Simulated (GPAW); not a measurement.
# Li K ELNES/XANES of Li (Lithium, Im-3m) from DFT, part 2 of 3

What does one-electron theory with a core hole give for the Li K edge of Li (Lithium, Im-3m)?

GPAW 26.7.0; X-ray absorption from dipole matrix elements to empty bands, plane-wave PAW LDA.

So far. Step 2 (The field without a hole): The mesh shows no gap, so the system is treated as a metal and the core electron is put at the Fermi level (neutral cell). Step 3 (Spectrum without a core hole, Li atom 1): Main maxima below 24 eV (height): 0.7 eV (0.76), 4.2 eV (0.73), 11.3 eV (1.98) and 17.1 eV (0.98). A K edge sees empty p states on the absorber.

## Step 5: Spectrum with XCH, Li atom 1

The holes are 7.6 Å apart. In GPAW the data set carries the hole's charge, so charge=0 means a charged cell and charge=-1 a neutral one. The excited electron is kept in the cell, where it fills the lowest empty states and screens the hole. After the field has converged, empty bands are computed with the density fixed and the dipole matrix elements are summed.

Input file xas.py:

```python
import numpy as np
from ase import Atoms
from ase.parallel import parprint, paropen
from gpaw import GPAW, PW, FermiDirac, Mixer, MixerDif, setup_paths
from gpaw.test import gen
setup_paths.insert(0, '.')
gen('Li', name='fch1s', xcname='LDA', corehole=(1, 0, 1), write_xml=True)
from gpaw.mpi import world
world.barrier()

atoms = Atoms('Li15',
    cell=[[-5.26395, 5.26395, -1.75465],
     [-5.26395, 1.75465, 5.26395],
     [5.26395, 1.75465, 5.26395]],
    scaled_positions=[[0, 0, 0],
     [0.2, 0.26666667, 0.13333333],
     [0.6, 0.13333333, 0.06666667],
     [0.4, 0.53333333, 0.26666667],
     [0.8, 0.4, 0.2],
     [0.8, 0.06666667, 0.53333333],
     [0, 0.66666667, 0.33333333],
     [0.6, 0.8, 0.4],
     [0.4, 0.2, 0.6],
     [0.2, 0.93333333, 0.46666667],
     [0, 0.33333333, 0.66666667],
     [0.6, 0.46666667, 0.73333333],
     [0.2, 0.6, 0.8],
     [0.8, 0.73333333, 0.86666667],
     [0.4, 0.86666667, 0.93333333]],
    pbc=True)
atoms.calc = calc = GPAW(legacy_gpaw=True, mode=PW(500), xc='LDA', setups={0: 'fch1s'},
    kpts={'size': (5, 5, 5), 'gamma': True}, occupations=FermiDirac(0.1),
    charge=-1, mixer=Mixer(0.1, 5, 50), maxiter=150,
    convergence={'density': 0.0001}, txt='scf.txt')
energy = atoms.get_potential_energy() + calc.get_reference_energy()
ef = calc.get_fermi_level()
out = dict(energy=energy, fermi=ef, forces=atoms.get_forces().tolist())
parprint(f'all-electron energy {energy:.4f} eV, Fermi level {ef:.4f} eV')
ev = np.array([[calc.get_eigenvalues(k, s) for k in range(len(calc.get_ibz_k_points()))] for s in range(calc.get_number_of_spins())])
out['homo'], out['lumo'], out['counts'] = ev[ev < ef].max(), ev[ev > ef].min(), sorted(set((ev < ef).sum((0, 2)).tolist()))
out['filled'] = (ev[:, 0] < ef).sum(1).tolist()

from ase.units import Ha
from gpaw.xas import dipole_matrix_elements
nb = int(calc.get_number_of_electrons() / 2) + 195
top, nb = nb, nb + 8 + nb // 12
nscf = calc.fixed_density(kpts={'size': (6, 6, 6), 'gamma': True}, nbands=nb,
    convergence={'bands': top, 'eigenstates': 1e-5}, maxiter=60, txt='nscf.txt')
cell = atoms.cell.array
ops = [cell.T @ U.T @ np.linalg.inv(cell.T) for U in nscf.wfs.kd.symmetry.op_scc]
E = np.arange(-6, 34, 0.1)
fwhm = np.interp(E, [4, 25], [0.9, 3.5])
Y, X, zero, highest = 0, 0, 1e9, 1e9
for spin in range(nscf.get_number_of_spins()):
    wfs = nscf.wfs
    A = dipole_matrix_elements(wfs.setups[0])
    eps = np.zeros((wfs.kd.nibzkpts, nb))
    d = np.zeros((3, A.shape[1], wfs.kd.nibzkpts, nb), complex)
    for kpt in wfs.kpt_u:
        if kpt.s == spin and 0 in kpt.P_ani:
            eps[kpt.k] = kpt.eps_n * Ha
            d[:, :, kpt.k] = (kpt.weight * wfs.nspins / 2) ** 0.5 * np.inner(A, kpt.P_ani[0])
    world.sum(eps)
    world.sum(d)
    T = np.einsum('amkn,bmkn->abkn', d, d.conj()).real
    T = sum(np.einsum('ai,ijkn,bj->abkn', R, T, R) for R in ops) / len(ops)
    empty = eps > ef
    zero, highest = min(zero, eps[empty].min()), min(highest, eps[:, top - 1].min())
    lines = [(eps, T, empty)] if spin == 0 else lines + [(eps, T, empty)]
for eps, T, empty in lines:
    f = np.einsum('aakn->akn', T).reshape(3, -1)
    x = eps.ravel() - zero
    w = np.interp(x, E, fwhm) / 2.35482
    g = np.exp(-0.5 * ((E[:, None] - x) / w) ** 2) / (w * (2 * np.pi) ** 0.5)
    Y = Y + (f * empty.ravel()) @ g.T
    X = X + (f * ~empty.ravel()) @ g.T
out.update(E=E.round(2).tolist(), xas=Y.tolist(), xes=X.tolist(), zero=zero, valid=highest - zero, nk=len(eps), nb=nb)
for i in range(0, len(E), 10):
    parprint(f'{E[i]:7.2f}', *(f'{v:10.3e}' for v in Y[:, i]))
import json
with paropen('out.json', 'w') as f:
    json.dump(out, f)
```

On the command line:

```console
> OMP_NUM_THREADS=1 mpirun -n 4 gpaw python xas.py
```

Numbers of over 12 decimals in the logs are rounded to 6 here.

The log of the run:

```text
Input parameters:
  charge: -1
  convergence: {density: 0.0001}
  kpts: {gamma: True,
         size: (5, 5, 5)}
  maxiter: 150
  mixer: {backend: pulay,
          beta: 0.1,
          method: separate,
          nmaxold: 5,
          weight: 50}
  mode: {ecut: 500.0,
         name: pw}
  occupations: {fixmagmom: False,
                name: fermi-dirac,
                width: 0.1}
  setups: {0: fch1s}

Initialize ...

[... PAW data sets ...]

Reference energy: -2926.743338  # eV

Spin-paired calculation

[... convergence settings ...]
Symmetries present (total): 8
  [... symmetry matrices ...]

125 k-points: 5 x 5 x 5 Monkhorst-Pack grid
21 k-points in the irreducible part of the Brillouin zone
       k-points in crystal coordinates                weights
   0:     0.00000000    0.00000000    0.00000000          1/125
   1:     0.20000000    0.00000000    0.00000000          4/125
   2:     0.20000000    0.20000000   -0.20000000          2/125
   3:     0.20000000    0.20000000    0.00000000          8/125
   4:     0.20000000    0.20000000    0.20000000          4/125
   5:     0.40000000   -0.20000000   -0.20000000          4/125
   6:     0.40000000   -0.20000000    0.20000000          8/125
   7:     0.40000000   -0.20000000    0.40000000          8/125
   8:     0.40000000    0.00000000   -0.20000000          8/125
   9:     0.40000000    0.00000000    0.00000000          4/125
          ...
  20:     0.40000000    0.40000000    0.40000000          4/125

Wave functions: Plane wave expansion
  Cutoff energy: 500.000 eV
  Number of coefficients (min, max): 8195, 8252
  Pulay-stress correction: 0.000000 eV/Ang^3 (de/decut=0.000000)
  Using FFTW library
  Wavefunction extrapolation:
    Improved wavefunction reuse through dual PAW basis

Occupation numbers: Fermi-Dirac:
  width: 0.1000  # eV

Eigensolver
   Davidson(niter=2)

Densities:
  Coarse grid: 40*40*40 grid
  Fine grid: 80*80*80 grid
  Total Charge: 0.000000

Density mixing:
  Method: separate
  Backend: pulay
  Linear mixing parameter: 0.1
  old densities: 5
  Width of damping distribution: 1.1
  Damping of long wavelength oscillations: 50

[... Hamiltonian set-up ...]
Number of atoms: 15
Number of atomic orbitals: 60
Number of bands in calculation: 14
Number of valence electrons: 16
Bands to converge: occupied

... initialized

Initializing position-dependent things.

Density initialized from atomic densities
Creating initial wave functions:
  14 bands from LCAO basis set

                   Li
                Li

              Li      Li
           Li      Li

                 Li      Li
              Li      Li
           Li      Li

                 Li
              Li

                    Li

Atomic positions and initial magnetic moments

Positions:
   0 Li     0.000000    0.000000    0.000000    ( 0.0000,  0.0000,  0.0000)
   1 Li    -1.754650    1.754650    1.754650    ( 0.0000,  0.0000,  0.0000)
   2 Li    -3.509300    3.509300    0.000000    ( 0.0000,  0.0000,  0.0000)
   3 Li    -3.509300    3.509300    3.509300    ( 0.0000,  0.0000,  0.0000)
   4 Li    -5.263950    5.263950    1.754650    ( 0.0000,  0.0000,  0.0000)
   5 Li    -1.754650    5.263950    1.754650    ( 0.0000,  0.0000,  0.0000)
   6 Li    -1.754650    1.754650    5.263950    ( 0.0000,  0.0000,  0.0000)
[...]
12 Li     0.000000    3.509300    7.018600    ( 0.0000,  0.0000,  0.0000)
  13 Li    -3.509300    7.018600    7.018600    ( 0.0000,  0.0000,  0.0000)
  14 Li    -1.754650    5.263950    8.773250    ( 0.0000,  0.0000,  0.0000)

Unit cell:
           periodic     x           y           z      points  spacing
  1. axis:    yes   -5.263950    5.263950   -1.754650    40     0.1387
  2. axis:    yes   -5.263950    1.754650    5.263950    40     0.1573
  3. axis:    yes    5.263950    1.754650    5.263950    40     0.1573

  Lengths:   7.648342   7.648342   7.648342
  Angles:   86.983039 118.273714  61.726286

Effective grid spacing dv^(1/3) = 0.1717

iter:   1   -46.202258
iter:   2   -41.890619   -0.85  -0.36
iter:   3   -40.502018   -0.90  -0.59
iter:   4   -40.495197   -2.89  -1.18
iter:   5   -40.587312   -2.09  -1.24
iter:   6   -40.509459   -2.66  -1.24
iter:   7   -40.516451   -3.59  -1.72
iter:   8   -40.505079   -3.30  -1.71
iter:   9   -40.504863   -4.16  -2.57
iter:  10   -40.504904c  -5.43  -2.82
iter:  11   -40.504868c  -5.73  -3.31
iter:  12   -40.504877c  -6.95  -3.45
iter:  13   -40.504886c  -6.98  -3.59
iter:  14   -40.504875c  -6.76  -3.69
iter:  15   -40.504878c  -7.81c -3.88
iter:  16   -40.504881c  -7.62c -4.01c

Converged after 16 iterations.

Dipole moment: (-0.000000, 0.000000, -0.000000) |e|*Ang

Energy contributions relative to reference atoms: (reference = -2926.743338)

Kinetic:        +26.885882
Potential:      -28.556121
External:        +0.000000
XC:             -38.604353
Entropy (-ST):   -0.262744
Local:           -0.098918
SIC:             +0.000000
--------------------------
Free energy:    -40.636253
Extrapolated:   -40.504881

Showing only first 2 kpts
 Kpt  Band  Eigenvalues  Occupancy
  0     6     -0.48923    1.99413
  0     7     -0.48450    1.99384
  0     8     -0.48450    1.99384
  0     9      0.16089    0.67534

  1     6     -0.17648    1.87405
  1     7      0.07471    1.09377
  1     8      0.14968    0.72633
[...]
Fermi level: 0.09352

No gap
No difference between direct/indirect transitions

Forces in eV/Ang:
  0 Li    0.00000   -0.00000    0.00000
  1 Li    0.15652   -0.14532   -0.17270
  2 Li   -0.15652    0.17270   -0.14532
  3 Li   -0.15652   -0.17270    0.14532
  4 Li    0.00000    0.02591   -0.18432
  5 Li    0.15652    0.14532    0.17270
  6 Li   -0.15267    0.00000    0.00000
[...]
12 Li    0.00000   -0.02591    0.18432
 13 Li   -0.15652    0.14532    0.17270
 14 Li    0.15652   -0.17270    0.14532
Scalar-relativistic atomic LDA calculation for Li (Lithium, Z=3)
Core hole in 1s state (1s occupation: 1.0)
300 radial gridpoints.
|------------------------------------------------|
|------------------------------------------------|
[... the atom generator's iteration count ...]

Energy contributions:
-------------------------
Kinetic:       +4.802428
XC:            -0.868730
Potential:     -8.792701
-------------------------
Total:         -4.859003

state      eigenvalue         ekin         rmax
-----------------------------------------------
1s^1.0 :    -3.111117     4.172383        0.342
2s^1.0 :    -0.451969     0.630045        2.146
2p^0.0 :    -0.373048     0.566752        1.896
-----------------------------------------------
(units: Bohr and Hartree)

Generating PAW setup
Kinetic energy of the core from tauc = 4.172937
Cutoffs:
rc(s)=2.000
rc(p)=2.000
rc(d)=2.000
rc(vbar)=1.800
rc(comp)=2.000
rc(nct)=2.000

Kinetic energy of the core states: 4.172383
Charge: 1.0
Core electrons: 1.0
Valence electrons: 1.0
Pseudo-core charge: 0.040575
Shape function alpha=2.500
Pseudo-electron charge 1.068451
state    eigenvalue         norm
--------------------------------
2s(1) :    -0.451969     1.027876
*s    :     0.548031
2p(0) :    -0.373048     0.945113
*p    :     0.626952
*d    :     0.000000
--------------------------------

Diagonalizing with gridspacing h=0.050

state   all-electron     PAW
-------------------------------
2s:      -0.451969    -0.451984
2p:      -0.373048    -0.373160
*d:                   -0.093511
*f:                   -0.020693
-------------------------------
all-electron energy -2967.2482 eV, Fermi level 0.0935 eV
[...]
31.00  1.277e-03  1.264e-03  1.264e-03
  32.00  1.206e-03  1.210e-03  1.210e-03
  33.00  1.133e-03  1.142e-03  1.142e-03
```

It took 6.4 min on 4 MPI ranks of Arm Neoverse V2, shared host; peak memory 0.74 GiB; 26 min of CPU time.

The Li K spectrum, Li atom 1, excited-electron core hole (neutral cell) (energy from the lowest empty level; intensity scaled to a mean of 1 over the first 20 eV):

```
E (eV)  intensity
  -2.0       0.00
  -1.5       0.00
  -1.0       0.01
  -0.5       0.20
   0.0       0.95
   0.5       1.29
   1.0       0.87
   1.5       0.61
   2.0       0.58
   2.5       0.83
   3.0       1.25
   3.5       1.37
   4.0       1.35
   4.5       1.46
   5.0       1.61
   5.5       1.56
   6.0       1.42
   6.5       1.35
   7.0       1.39
   7.5       1.50
   8.0       1.62
   8.5       1.67
   9.0       1.56
   9.5       1.36
  10.0       1.20
  10.5       1.08
  11.0       0.97
  11.5       0.84
  12.0       0.70
  12.5       0.58
  13.0       0.48
  13.5       0.43
  14.0       0.43
  14.5       0.49
  15.0       0.59
  15.5       0.70
  16.0       0.78
  16.5       0.80
  17.0       0.79
  17.5       0.76
  18.0       0.73
  18.5       0.71
  19.0       0.69
  19.5       0.68
  20.0       0.68
  20.5       0.69
  21.0       0.69
  21.5       0.68
  22.0       0.66
  22.5       0.64
  23.0       0.62
  23.5       0.59
  24.0       0.57
  24.5       0.56
  25.0       0.56
  25.5       0.56
  26.0       0.57
  26.5       0.58
  27.0       0.58
  27.5       0.58
  28.0       0.56
  28.5       0.54
  29.0       0.52
  29.5       0.50
  30.0       0.48
  30.5       0.46
  31.0       0.45
  31.5       0.43
  32.0       0.42
```

Main maxima below 24 eV (height): 0.4 eV (1.32), 5.1 eV (1.62), 8.4 eV (1.67) and 16.6 eV (0.80). 

The total-energy difference is 57.22 eV. One term is added: -3.34 eV, since the hole is spin-paired here and a spin-polarised one costs that much less in the free atom (computed apart). The photon energy is then 53.88 eV. The tabulated edge of the element is 54.7 eV. The functional leaves an error in such absolute values: in the free atom LDA prices this hole 1.0 eV below PBE (computed apart), and PBE is itself good to a few eV.

## Step 6: Reference energy of the cell

The cell and mesh change for the next run, so it gets a reference energy of its own.

Input file scf.py:

```python
import numpy as np
from ase import Atoms
from ase.parallel import parprint, paropen
from gpaw import GPAW, PW, FermiDirac, Mixer, MixerDif, setup_paths
from gpaw.test import gen
setup_paths.insert(0, '.')
gen('Li', name='nch1s', xcname='LDA', corehole=(1, 0, 0), write_xml=True)
from gpaw.mpi import world
world.barrier()

atoms = Atoms('Li',
    cell=[[-1.75465, 1.75465, 1.75465],
     [1.75465, -1.75465, 1.75465],
     [1.75465, 1.75465, -1.75465]],
    scaled_positions=[[0, 0, 0]],
    pbc=True)
atoms.calc = calc = GPAW(legacy_gpaw=True, mode=PW(500), xc='LDA', setups={0: 'nch1s'},
    kpts={'size': (10, 10, 10), 'gamma': True}, occupations=FermiDirac(0.1),
    charge=0, mixer=Mixer(0.1, 5, 50), maxiter=150,
    convergence={'density': 0.0001}, txt='scf.txt')
energy = atoms.get_potential_energy() + calc.get_reference_energy()
ef = calc.get_fermi_level()
out = dict(energy=energy, fermi=ef, forces=atoms.get_forces().tolist())
parprint(f'all-electron energy {energy:.4f} eV, Fermi level {ef:.4f} eV')
ev = np.array([[calc.get_eigenvalues(k, s) for k in range(len(calc.get_ibz_k_points()))] for s in range(calc.get_number_of_spins())])
out['homo'], out['lumo'], out['counts'] = ev[ev < ef].max(), ev[ev > ef].min(), sorted(set((ev < ef).sum((0, 2)).tolist()))
out['filled'] = (ev[:, 0] < ef).sum(1).tolist()
import json
with paropen('out.json', 'w') as f:
    json.dump(out, f)
```

On the command line:

```console
> OMP_NUM_THREADS=1 mpirun -n 4 gpaw python scf.py
```

The log of the run:

```text
Input parameters:
  convergence: {density: 0.0001}
  kpts: {gamma: True,
         size: (10, 10, 10)}
  maxiter: 150
  mixer: {backend: pulay,
          beta: 0.1,
          method: separate,
          nmaxold: 5,
          weight: 50}
  mode: {ecut: 500.0,
         name: pw}
  occupations: {fixmagmom: False,
                name: fermi-dirac,
                width: 0.1}
  setups: {0: nch1s}

Initialize ...

[...]
--------------------------------
2s(1) :    -0.105610     0.995217
*s    :     0.894390
2p(0) :    -0.041382     0.995581
*p    :     0.958618
*d    :     0.000000
--------------------------------

Diagonalizing with gridspacing h=0.050

state   all-electron     PAW
-------------------------------
2s:      -0.105610    -0.105589
2p:      -0.041382    -0.041286
*d:                    0.026692
*f:                    0.061621
-------------------------------
all-electron energy -201.6269 eV, Fermi level 0.0859 eV
[key lines of the parts left out:]
Converged after 7 iterations.
Dipole moment: (0.000000, -0.000000, 0.000000) |e|*Ang
Free energy:     -2.028405
Fermi level: 0.08593
```

Elapsed: 2.3 s, on 4 MPI ranks; peak memory 0.15 GiB; 8.6 s of CPU time.

## Step 7: Spectrum with XCH, Li atom 1

A smaller cell brings the holes closer; here they are 3.0 Å apart.

Changed against the first core-hole run: supercell atoms from 15 to 1; the field's mesh follows (5×5×5 to 10×10×10).

xas.py, as its differences from that of step 5:

```diff
@@ -10,24 +10,10 @@
 
-atoms = Atoms('Li15',
-    cell=[[-5.26395, 5.26395, -1.75465],
-     [-5.26395, 1.75465, 5.26395],
-     [5.26395, 1.75465, 5.26395]],
-    scaled_positions=[[0, 0, 0],
-     [0.2, 0.26666667, 0.13333333],
-     [0.6, 0.13333333, 0.06666667],
-     [0.4, 0.53333333, 0.26666667],
-     [0.8, 0.4, 0.2],
-     [0.8, 0.06666667, 0.53333333],
-     [0, 0.66666667, 0.33333333],
-     [0.6, 0.8, 0.4],
-     [0.4, 0.2, 0.6],
-     [0.2, 0.93333333, 0.46666667],
-     [0, 0.33333333, 0.66666667],
-     [0.6, 0.46666667, 0.73333333],
-     [0.2, 0.6, 0.8],
-     [0.8, 0.73333333, 0.86666667],
-     [0.4, 0.86666667, 0.93333333]],
+atoms = Atoms('Li',
+    cell=[[-1.75465, 1.75465, 1.75465],
+     [1.75465, -1.75465, 1.75465],
+     [1.75465, 1.75465, -1.75465]],
+    scaled_positions=[[0, 0, 0]],
     pbc=True)
 atoms.calc = calc = GPAW(legacy_gpaw=True, mode=PW(500), xc='LDA', setups={0: 'fch1s'},
-    kpts={'size': (5, 5, 5), 'gamma': True}, occupations=FermiDirac(0.1),
+    kpts={'size': (10, 10, 10), 'gamma': True}, occupations=FermiDirac(0.1),
     charge=-1, mixer=Mixer(0.1, 5, 50), maxiter=150,
@@ -44,6 +30,7 @@
 from gpaw.xas import dipole_matrix_elements
-nb = int(calc.get_number_of_electrons() / 2) + 195
-top, nb = nb, nb + 8 + nb // 12
-nscf = calc.fixed_density(kpts={'size': (6, 6, 6), 'gamma': True}, nbands=nb,
-    convergence={'bands': top, 'eigenstates': 1e-5}, maxiter=60, txt='nscf.txt')
+nb = int(calc.get_number_of_electrons() / 2) + 16
+top = nb
+nscf = calc.fixed_density(kpts={'size': (12, 12, 12), 'gamma': True},
+    convergence={'eigenstates': 1.0}, txt='nscf.txt')
+nscf.diagonalize_full_hamiltonian(nbands=nb)
 cell = atoms.cell.array
```

On the command line:

```console
> OMP_NUM_THREADS=1 mpirun -n 4 gpaw python xas.py
```

The log of the run:

```text
Input parameters:
  charge: -1
  convergence: {density: 0.0001}
  kpts: {gamma: True,
         size: (10, 10, 10)}
  maxiter: 150
  mixer: {backend: pulay,
          beta: 0.1,
          method: separate,
          nmaxold: 5,
          weight: 50}
  mode: {ecut: 500.0,
         name: pw}
  occupations: {fixmagmom: False,
                name: fermi-dirac,
                width: 0.1}
  setups: {0: fch1s}

[...]
*p    :     0.626952
*d    :     0.000000
--------------------------------

Diagonalizing with gridspacing h=0.050

state   all-electron     PAW
-------------------------------
2s:      -0.451969    -0.451984
2p:      -0.373048    -0.373160
*d:                   -0.093511
*f:                   -0.020693
-------------------------------
all-electron energy -144.3653 eV, Fermi level 1.5123 eV
[...]
32.00  1.024e-03  1.024e-03  1.024e-03
  33.00  9.470e-04  9.470e-04  9.470e-04
[key lines of the parts left out:]
Converged after 9 iterations.
Dipole moment: (0.000000, 0.000000, -0.000000) |e|*Ang
Free energy:    -12.152296
Fermi level: 1.51230
```

Run time: 8.9 s. Hardware: 4 MPI ranks; peak memory 0.19 GiB; 35 s of CPU time.

These settings depart from the first run's and aren't meant as converged.

The scaled spectrum changes by 60 % r.m.s. Another feature, at 6.8 eV (3.16), becomes the highest below 16 eV; the one at 8.4 eV is gone.

```
E (eV)  first run  this run
  -2.0       0.00      0.00
  -0.5       0.20      0.07
   1.0       0.87      0.79
   2.5       0.83      1.20
   4.0       1.35      1.67
   5.5       1.56      1.92
   7.0       1.39      3.05
   8.5       1.67      0.23
  10.0       1.20      0.15
  11.5       0.84      0.32
  13.0       0.48      0.78
  14.5       0.49      0.84
  16.0       0.78      0.66
  17.5       0.76      0.76
  19.0       0.69      0.88
  20.5       0.69      0.68
  22.0       0.66      0.60
  23.5       0.59      0.63
  25.0       0.56      0.54
  26.5       0.58      0.46
  28.0       0.56      0.42
  29.5       0.50      0.40
```

(Part 2 of 3 ends here.)

[Banner, clock and machine lines of the logs are left out without a mark of their own.]

[Logs are printed without paths, hosts, clocks, repeated set-up lines and the standing remarks that a program may print on its own settings, such as how far it seeks lower states.]

[Hosts, paths, dates, database ids (printed as entryN), source tags and the programs' standing remarks are cut or masked in the printed files.]

[Lists of maxima count a maximum above −3 eV only where it reaches 4 % of the highest in the window and stands out from its surroundings by 2 % of it (1.5 % where it reaches 55 %); shoulders and weaker maxima are passed over, and of the rest the first, up to two pre-edge ones and the few strongest are named.]
